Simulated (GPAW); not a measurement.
# CN in line between two Pb chains: current against bias, fitted and tested on a withheld row

System: CN in line between two Pb chains, 10 Pb, 1 C and 1 N in the cell. Cell as run: a = 9.000, b = 9.000, c = 31.396 Å, angles 90.0, 90.0, 90.0°, 12 atoms. From the study “The basis that the transmission of CN in line between two Pb chains needs”.

Method: GPAW LCAO, PAW setups; Landauer transmission from Green's functions with principal layers (ASE), zero bias; GPAW LCAO, PAW setups; Landauer transmission from Green's functions with principal layers (ASE), zero bias (GPAW 26.7.0). Settings shared by all rows: DZP basis, PBE, grid spacing 0.18 Å, smearing width 0.1 eV, energies (-3, 3, 0.075) eV, broadening 0.0001 eV, 1×1×3 SCF mesh, 13 k-points along the leads, period 8.7 Å, temperature 300 K. The geometry was built from estimated bond lengths and not relaxed, so the numbers describe this model structure. The run had no spin polarisation, so a magnetic state, which chains and small molecules with open shells often have, wasn't tested. Spin-orbit coupling is left out, which matters for the heavy atoms here. The currents use the zero-bias T(E) throughout, which holds only while the bias is small against the distance to the nearest feature.

Current through one cell, from the zero-bias transmission. not self-consistent under bias; the bias window is split evenly.

The table, with one value held back:

| bias (V) | current (μA) |
| --- | --- |
| 0.1 | 14.4 |
| 0.2 | 28.7 |
| 0.5 | 70.5 |
| 1 | ? |
| 1.5 | 191.9 |
| 2 | 223.9 |

Fit the rows given and predict the current at bias = 1 V.

**Law.** With a transmission fixed at zero bias and a window split evenly, the current is odd in the bias: the first term is the conductance and the next ones follow the change of the transmission across the window. In symbols, I = c1 V + c3 V³ + c5 V⁵, with current in μA.

**Fit.** Least squares on 5 rows gives c1 = 142.581, c3 = -5.0413 and c5 = -0.65403.

| bias (V) | computed | fit | computed − fit |
| --- | --- | --- | --- |
| 0.1 | 14.4 | 14.25 | 0.15 |
| 0.2 | 28.7 | 28.48 | 0.22 |
| 0.5 | 70.5 | 70.64 | -0.14 |
| 1.5 | 191.9 | 191.89 | 0.01 |
| 2 | 223.9 | 223.90 | 0.00 |

In this fit the linear term is a conductance of 1.84 G₀ (G₀ = 77.48 μS).

**Prediction.** At bias = 1 V the law predicts 136.89 μA. The computed value is 137.5 μA, 0.61 above the prediction (0.4 % of it). The row lies between fitted rows, so this is an interpolation. The miss is 4.5 times the rms residual of the fit, 0.14.

Measured cost: 46 s on 1 thread of AMD EPYC 9R45 (Zen 5), shared host (GPAW, transmission, PBE, LCAO, Pb10CN, 12 atoms, k-mesh 1×1×3, basis dzp, transverse mesh 1×1).

[Hosts, paths, dates, database ids (printed as entryN), source tags and the programs' standing remarks are cut or masked in the printed files.]
